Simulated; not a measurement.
# InAs monolayer: modes against uniaxial strain along the armchair direction, normal to a, with the width clamped, part 2 of 3

Aim: how do the optical modes of InAs monolayer shift and split under this strain?

DFT PBE, scalar-relativistic, plane waves, PAW; PAW set soft_1.

So far: Set-up; Relaxation.

## 3. Tight relaxation

Phonons need small forces and stress, so the relaxation is finished with tight tolerances on 9×9×1 k points.

input.yaml

```yaml
crystal:
  lattice:
    - [4.3603600456, 0.0, 0.0]
    - [-2.1801800228, 3.7761825691, 0.0]
    - [0.0, 0.0, 25.0]
  atoms:
    - { symbol: In, position: [0.3333333333, 0.6666666667, 0.4131041038] }
    - { symbol: As, position: [0.6666666667, 0.3333333333, 0.3868958962] }
  periodic: [true, true, false]
kpoints:
  mp_grid: { grid: [9, 9, 1] }
hamiltonian:
  xc: pbe
  pseudopotentials: { kind: paw, paw: { folder: soft_1 } }
scf:
  occupations: { method: fixed }
output:
  forces: true
  stress: true
  eigenvalues: true
  write_density: true
  write_potential: true
  elf: true
  volumetric_format: npy
relax:
  adjacent_minimum: "off"
  f_tol: 0.001
  max_steps: 60
  cell: { stress_2d_tol: 0.002 }
```

On the command line:

```bash
dft run input.yaml --threads 8 --pin off --max-ram 16384MiB --backend cpu --events-out ev --progress --plain --runs-dir out
```

Numbers of over 12 decimals in the logs are rounded to 6 here.

Log:

```text
[...]
Crystal: 2 atoms, lattice volume = 411.638 Å³
Basis set: ecut = 420 eV, 8081 PW (Γ), exchange–correlation on 60×60×360 points (8 copies of the dense FFT grid, shifted against one another)
Bands: 18, of which v1, the nominal top of the filled ones, is band 14 counted from 1 (13 counted from 0)
Symmetry: 6 space group operations
[...]
k-points: 12 of 81 (time reversal used)
[...]
° read free of the cell's end (the report's vacuum.weakly_bound_levels)
--- Relaxed structure (3 steps of the walk, 3 accepted, 1 SCFs on fresh bases) ---
[...]
cell:  # Å, volume = 411.7309 Å³
    - [4.360853, 0, 0]
    - [-2.180426, 3.776609, 0]
    - [0, 0, 25.0]
  atoms:
    - { symbol: In, position: [0.333333, 0.666667, 0.413127] }
    - { symbol: As, position: [0.666667, 0.333333, 0.386873] }
[key lines of the parts left out:]
SCF converged after 7 iterations
Free energy (F): -10453.740447 eV
Fermi energy:    -5.039181 eV
P = ½ c Tr σ = 0.0012 N/m
```

Run time: 4.1 s. Hardware: 8 threads of INTEL XEON PLATINUM 8581C at 2.30GHz (Emerald Rapids), shared host; peak memory 0.95 GiB; 27 s of CPU time.

Little changed from the start: no atom moved by 0.005 Å and no cell edge by 0.1 %.

Numbers from this step:

```
gap on the k-mesh : 0.7909 eV
area per atom     : 8.235 Å²
```

Electrostatic potential energy in the ac plane at fractional y = 0.333, with atoms of As within 0.2 Å of it. With pseudopotentials it is smooth inside the atoms' cores, unlike the true potential.

Ten even steps from '_' (-7.2 eV) to '@' (0.5 eV), each cell a mean:
```
@@@@@@@@@@@@@@@@@@@@@@@@@@@@
@@@@@@@@@@@@@@@@@@@@@@@@@@@@
@@@@@@@@@@@@@@@@@@@@@@@@@@@@
%%%%%%%%%%%%%%%%%%%%%%%%%%%%
%%%%%%%%%%%%%%%%%%%%%%%%%%%%
%%%%%%%%%%%%%%%%%%%%%%%%%%%%
%%%%%%%%%%%%%%%%%%%%%%%%%%%%
%%%%%%%%%%%%%%%%%%%%%%%%%%%%
%%%%%%%%%%%%%%%%%%%%%%%%%%%%
%%%%%%%%%%%%%%%%%%%%%%%%%%%%
%%%%%%%%%%%%%%%%%%%%%%%%%%%%
%%%%%%%%%%%%%%%%@@@@@@%%%%%%
%%########%%%%@@@@@@@@@@%%%%
++--::--==++++==------==++**
==--::----::____++##**..__..
%%%%%%%%%%##++::..::..::==**
@@@@@@@@@@@@@@@@@@@@@@@@@@@@
@@@@@@@@@@@@@@@@@@@@@@@@@@@@
@@@@@@@@@@@@@@@@@@@@@@@@@@@@
@@@@@@@@@@@@@@@@@@@@@@@@@@@@
@@@@@@@@@@@@@@@@@@@@@@@@@@@@
@@@@@@@@@@@@@@@@@@@@@@@@@@@@
@@@@@@@@@@@@@@@@@@@@@@@@@@@@
@@@@@@@@@@@@@@@@@@@@@@@@@@@@
```
Columns run along a (4.4 Å; values clipped at the 3rd and 97th percentile), rows up along c (25.0 Å). Atoms in or near the plane, at fractional coordinates: As at (0.67, 0.39).

ELF in the ac plane at fractional y = 0.333, with atoms of As within 0.2 Å of it. It is the smooth field of the valence electrons, not physical close to the nuclei.

Ten even steps from '_' (0.00) to '@' (0.75), each cell a mean:
```
____________________________
____________________________
____________________________
____________________________
____________________________
____________________________
____________________________
____________________________
____________________________
____________________________
____________________________
________________......______
::::::::::::--==========----
==------==**##%%##########**
++--::--==##%%##--::--**%%%%
==......--**@@@@@@@@@@@@@@##
..________::==**##%%####++--
______________..........____
____________________________
____________________________
____________________________
____________________________
____________________________
____________________________
```
Columns run along a (4.4 Å), rows up along c (25.0 Å). Atoms in or near the plane, at fractional coordinates: As at (0.67, 0.39).

Valence density in the ac plane at fractional y = 0.333, with atoms of As within 0.2 Å of it. It is the smooth field of the valence electrons, not physical close to the nuclei.

Values in e/Å³, 24 rows by 14 columns, each cell a mean:
```
 0  0  0  0  0  0  0  0  0  0  0  0  0  0
 0  0  0  0  0  0  0  0  0  0  0  0  0  0
 0  0  0  0  0  0  0  0  0  0  0  0  0  0
 0  0  0  0  0  0  0  0  0  0  0  0  0  0
 0  0  0  0  0  0  0  0  0  0  0  0  0  0
 0  0  0  0  0  0  0  0  0  0  0  0  0  0
 0  0  0  0  0  0  0  0  0  0  0  0  0  0
 0  0  0  0  0  0  0  0  0  0  0  0  0  0
 0  0  0  0  0  0  0  0  0  0  0  0  0  0
 0  0  0  0  0  0  0  0  0  0  0  0  0  0
 0  0  0  0  0  0  0  0  0  0  0  0  0  0
 0  0  0  0  0  0  0  0  0  0  0  0  0  0
 0  0  0  0  0  0  0  0  0  0  0  0  0  0
 0  0  0  0  0  0  0  0  0  0  0  0  0  0
 0  0  0  0  0  0  0  2  9 21 13  3  1  0
 0  0  0  0  0  0  0  0  1  1  1  0  0  0
 0  0  0  0  0  0  0  0  0  0  0  0  0  0
 0  0  0  0  0  0  0  0  0  0  0  0  0  0
 0  0  0  0  0  0  0  0  0  0  0  0  0  0
 0  0  0  0  0  0  0  0  0  0  0  0  0  0
 0  0  0  0  0  0  0  0  0  0  0  0  0  0
 0  0  0  0  0  0  0  0  0  0  0  0  0  0
 0  0  0  0  0  0  0  0  0  0  0  0  0  0
 0  0  0  0  0  0  0  0  0  0  0  0  0  0
```
Columns run along a (4.4 Å), rows up along c (25.0 Å). Atoms in or near the plane, at fractional coordinates: As at (0.67, 0.39).

The largest force component left is 0.11 meV/Å, within the tolerances set.

## 4. Zone-centre response at rest

Phonons follow from the second derivative of the energy, found here by linear response.

The modes at rest are the reference of the series.

input.yaml, the sections that differ from step 3:

```yaml
crystal:
  lattice:
    - [4.3608525698, 0.0, 0.0]
    - [-2.1804262849, 3.7766091076, 0.0]
    - [0.0, 0.0, 25.0]
  atoms:
    - { symbol: In, position: [0.3333333333, 0.6666666667, 0.4131271892] }
    - { symbol: As, position: [0.6666666667, 0.3333333333, 0.3868728108] }
  periodic: [true, true, false]
output:
  eigenvalues: true
phonons:
  method: dfpt
# kpoints, hamiltonian, scf: as in step 3
# relax: removed
```

Log:

```text
[...]
Crystal: 2 atoms, lattice volume = 411.731 Å³
Basis set: ecut = 420 eV, 8105 PW (Γ), exchange–correlation on 60×60×360 points (8 copies of the dense FFT grid, shifted against one another)
Bands: 18, of which v1, the nominal top of the filled ones, is band 14 counted from 1 (13 counted from 0)
Symmetry: 6 space group operations
k-points: 25 of 81 (irreducible under 2 space group operations, time reversal used)
[...]
SCF iter   1: F=—  HF=-10454.174548 eV  |F-HF|=—  |Δ(HF+E_count)|=         —  Δρ=1.25e-2  dr2=1.77e0  ethr=3.10e-3  ⟨swp⟩=5.7  Hψ=2287  notcnv=0  defer=48
[...]
SCF iter  12: F=-10453.740447 eV  HF=-10453.740447 eV  |F-HF|=2.91e-11  |Δ(HF+E_count)|=  2.91e-11  Δρ=4.24e-8  dr2=3.98e-11  ethr=1.00e-12  ⟨swp⟩=8.0  Hψ=2246  notcnv=0
SCF 1 converged in 12 iterations: F = -10453.740447 eV  dr2 = 3.98e-11
[...]
DFPT response loops at Γ: preconditioner auto → none (the input reference at scf.mixing.eps_inf says where Resta's filter doesn't serve); β = 0.50; Broyden in place of MSR1
SCF converged after 12 iterations
Free energy (F): -10453.740447 eV
[...]
Internal energy: -10453.740447 eV  (E = F + TS)
E sigma→0 (E₀):  -10453.740447 eV
Fermi energy:    -5.039179 eV
[...]
--- Band table (eV; the first three rows and the last of 25) ---
  k-point 0: bands = [... 10 lower, -15.3721, -7.2620, -5.0472, -5.0472, -4.2482, -1.7963 (-1.7964°), -0.2466, -0.0640]
  k-point 1: bands = [... 10 lower, -15.2803, -7.4081, -5.8771, -5.2349, -3.3641, -1.6818 (-1.6818°), -0.3399, -0.1147]
  k-point 2: bands = [... 10 lower, -15.0228, -8.1994, -6.1607, -5.6372, -2.8160, -1.6682 (-1.6682°), -0.2320, 0.2612]
  k-point 24: bands = [... 10 lower, -14.4883, -9.4847, -6.8639, -5.5691, -2.7684, -0.6034 (-0.6034°), -0.1278, 0.8770]
  ° read free of the cell's end (the report's vacuum.weakly_bound_levels)
--- Phonons (Γ-DFPT): 4 representative perturbations + reference, on 25 of 81 k-points (Σ response iterations 18) ---
  k mesh reduced under 2 symmetry operations, with k and −k counted as one. Each operation leaves every solved perturbation unchanged. A smaller set is not used because it would not reduce the number of displacements times k-points to solve
  ASR residual: 8.628e-5 → 0.000e0 eV/Å²; symmetrization residual: 9.154e-5 eV/Å²
  ASR residual per site (eV/Å²): 2.18e-5 8.63e-5
  Γ frequencies (cm⁻¹): 0.00 0.00 0.00 120.00 222.48 222.48
  non-analytic LO–TO correction: not included (Born effective charges unavailable; polar crystals: no LO–TO splitting at Γ)
```

Run time: 11 s. Hardware: 8 threads; peak memory 1.4 GiB; 69 s of CPU time.

Reading the cycles: dr2 is the Hartree energy of the density residual (eV), the measure of convergence; HF is the Harris–Foulkes estimate of the energy, which meets the free energy F at convergence.

Numbers from this step:

```
sum-rule residual before enforcement                    : 8.63e-5 eV/Å²
point group                                             : 3m
highest optical mode at the zone centre (no LO-TO term) : 222.5 cm⁻¹
lowest optical zone-centre mode                         : 120 cm⁻¹
```

Without the LO-TO term. Patterns of degenerate modes are one choice out of their space. Modes at Γ, with each element's share of the kinetic energy:

```tsv
mode	frequency (cm⁻¹)	symmetry	In %	As %
1	0.0	acoustic	61	39
2	0.0	acoustic	61	39
3	0.0	acoustic	61	39
4	120.0	A1	39	61
5	222.5	E	39	61
6	222.5	E	39	61
```

Displacements in mode 4 (120.0 cm⁻¹), the largest set to 1:
```
In1  0.00  0.00 -0.65
As2  0.00  0.00  1.00
```

Displacements in mode 5 (222.5 cm⁻¹), the largest set to 1:
```
In1  0.00 -0.65  0.00
As2  0.00  1.00  0.00
```

Before it was imposed, the acoustic sum rule was missed by 8.6e-5 eV/Å². Small misses are needed for a sound result but don't prove that mesh and cutoff are converged. The lowest optical mode is real, 120 cm⁻¹.

## 5. Relaxation of a member: uniaxial strain of +5 % along the armchair direction, normal to a, with the width clamped

The cell takes a uniaxial strain of +5 % along the armchair direction, normal to a, with the width clamped. The cell is held, and the atoms relax in it.

input.yaml, the sections that differ from step 4:

```yaml
crystal:
  lattice:
    - [4.3608525698, 0.0, 0.0]
    - [-2.1804262849, 3.9654395631, 0.0]
    - [0.0, 0.0, 25.0]
  atoms:
    - { symbol: In, position: [0.3354719337, 0.6709438674, 0.4122315503] }
    - { symbol: As, position: [0.6645280663, 0.3290561326, 0.3877684497] }
  periodic: [true, true, false]
scf:
  occupations: { method: gaussian, width: 0.02 }
output:
  forces: true
  stress: true
  eigenvalues: true
relax:
  adjacent_minimum: "off"
  f_tol: 0.001
  max_steps: 60
# kpoints, hamiltonian: as in step 4
# phonons: removed
```

Log:

```text
[...]
° read free of the cell's end (the report's vacuum.weakly_bound_levels)
--- Relaxed structure (4 steps of the walk, 4 accepted, 0 SCFs on fresh bases) ---
  F+E_penalty+E_count = -10453.69484975 eV   max|allowed force component| = 2.611e-4 eV/Å
  cell:  # Å, volume = 432.3174 Å³
    - [4.3608525698, 0.0, 0.0]
    - [-2.1804262849, 3.9654395631, 0.0]
    - [0.0, 0.0, 25.0]
  atoms:
    - { symbol: In, position: [0.335893, 0.671785, 0.412054] }
    - { symbol: As, position: [0.664107, 0.328215, 0.387946] }
[key lines of the parts left out:]
SCF converged after 4 iterations
Free energy (F): -10453.694850 eV
Fermi energy:    -4.856060 eV
P = ½ c Tr σ = -1.1656 N/m
```

It took 6.4 s on 8 threads; peak memory 1 GiB.

Relaxation path:

```tsv
step	energy less that of the first step (eV)	largest force component (eV/Å)
1	0.0000	0.0431
2	-0.0001	0.0250
3	-0.0002	0.0002
4	-0.0002	0.0003
```

Forces are held to the 2 operations that the run works with; a distortion that breaks them can't arise in this run.

The relaxed structure:

```
In As
1.0
     4.36085    0.00000    0.00000
    -2.18043    3.96544    0.00000
     0.00000    0.00000   25.00000
In As
1 1
Direct
  0.33589 0.67179 0.41205
  0.66411 0.32821 0.38795
```

Numbers from this step:

```yaml
gap_on_the_k_mesh: 0.3271 eV
area_per_atom: 8.646 Å²
```

The largest force component left is 0.26 meV/Å.

## 6. Modes of this member: uniaxial strain of +5 % along the armchair direction, normal to a, with the width clamped

The zone-centre modes follow for uniaxial strain of +5 % along the armchair direction, normal to a, with the width clamped.

input.yaml, the sections that differ from step 5:

```yaml
crystal:
  lattice:
    - [4.3608525698, 0.0, 0.0]
    - [-2.1804262849, 3.9654395631, 0.0]
    - [0.0, 0.0, 25.0]
  atoms:
    - { symbol: In, position: [0.3358927346, 0.6717854693, 0.4120542687] }
    - { symbol: As, position: [0.6641072654, 0.3282145307, 0.3879457313] }
  periodic: [true, true, false]
scf:
  occupations: { method: fixed }
output:
  eigenvalues: true
phonons:
  method: dfpt
# kpoints, hamiltonian: as in step 5
# relax: removed
```

Log:

```text
zone centre: on kpoints.mp_grid the ground state, and the responses unless they are solved on pairs of k-points, stand on 25 of the mesh's 81 k-points, reduced under 2 symmetry operations, with k and −k counted as one. Each operation leaves every solved displacement unchanged or reverses it
[...]
Crystal: 2 atoms, lattice volume = 432.317 Å³
Basis set: ecut = 420 eV, 8513 PW (Γ), exchange–correlation on 64×64×360 points (8 copies of the dense FFT grid, shifted against one another)
Bands: 18, of which v1, the nominal top of the filled ones, is band 14 counted from 1 (13 counted from 0)
Symmetry: 2 space group operations
k-points: 25 of 81 (time reversal used)
[...]
SCF iter   1: F=—  HF=-10454.107025 eV  |F-HF|=—  |Δ(HF+E_count)|=         —  Δρ=1.19e-2  dr2=1.68e0  ethr=3.10e-3  ⟨swp⟩=5.8  Hψ=2257  notcnv=0  defer=48
[...]
SCF iter  12: F=-10453.694850 eV  HF=-10453.694850 eV  |F-HF|=3.64e-11  |Δ(HF+E_count)|=  1.09e-11  Δρ=3.25e-8  dr2=2.56e-11  ethr=1.00e-12  ⟨swp⟩=8.0  Hψ=2329  notcnv=0
SCF 1 converged in 12 iterations: F = -10453.694850 eV  dr2 = 2.56e-11
[...]
SCF converged after 12 iterations
Free energy (F): -10453.694850 eV
[...]
Internal energy: -10453.694850 eV  (E = F + TS)
E sigma→0 (E₀):  -10453.694850 eV
Fermi energy:    -5.020038 eV
[...]
--- Band table (eV; the first three rows and the last of 25) ---
  k-point 0: bands = [... 10 lower, -15.2576, -7.1947, -5.3867, -5.0705, -4.6929, -1.7258 (-1.7259°), -0.3693, -0.2292]
  k-point 1: bands = [... 10 lower, -15.1819, -7.4755, -6.0329, -5.2275, -3.7577, -1.6551 (-1.6551°), -0.5845, -0.0927]
  k-point 2: bands = [... 10 lower, -14.9714, -8.3922, -6.1085, -5.5687, -2.9931, -1.7019 (-1.7018°), -0.4962, 0.1657]
  k-point 24: bands = [... 10 lower, -14.4475, -9.4854, -6.9206, -5.4776, -2.8520, -1.2530, -0.4632, 0.7581]
  ° read free of the cell's end (the report's vacuum.weakly_bound_levels)
[...]
ASR residual: 5.799e-5 → 0.000e0 eV/Å²; symmetrization residual: 5.753e-5 eV/Å²
  ASR residual per site (eV/Å²): 5.80e-5 2.32e-5
  Γ frequencies (cm⁻¹): 0.00 0.00 0.00 113.73 200.99 206.11
[...]
```

The job ended after 13 s (8 threads; peak memory 1.5 GiB).

This step gave:

```yaml
sum_rule_residual_before_enforcement: 5.80e-5 eV/Å²
point_group: m
highest_optical_mode_at_the_zone_centre_no_lo_to_term: 206.1 cm⁻¹
lowest_optical_zone_centre_mode: 113.7 cm⁻¹
```

Without the LO-TO term. Patterns of degenerate modes are one choice out of their space. Modes at Γ, with each element's share of the kinetic energy:

```tsv
mode	frequency (cm⁻¹)	symmetry	In %	As %
1	0.0	acoustic	61	39
2	0.0	acoustic	61	39
3	0.0	acoustic	61	39
4	113.7	A'	39	61
5	201.0	A'	39	61
6	206.1	A''	39	61
```

Displacements in mode 4 (113.7 cm⁻¹), the largest set to 1:
```
In1  0.00  0.01 -0.65
As2  0.00 -0.02  1.00
```

Displacements in mode 6 (206.1 cm⁻¹), the largest set to 1:
```
In1 -0.65  0.00  0.00
As2  1.00  0.00  0.00
```

The lowest optical mode is real, 114 cm⁻¹, and the highest lies at 206.1 cm⁻¹.

Between step 4 and this run (strain 5 %) the value for the highest optical mode at the zone centre (no LO-TO term) moves from 222 cm⁻¹ to 206 cm⁻¹ (-7 %).

(Part 2 of 3 ends here.)

[Logs are printed without paths, hosts, clocks, repeated set-up lines and the standing remarks that a program may print on its own settings, such as how far it seeks lower states.]

[Hosts, paths, dates, database ids (printed as entryN), source tags and the programs' standing remarks are cut or masked in the printed files.]
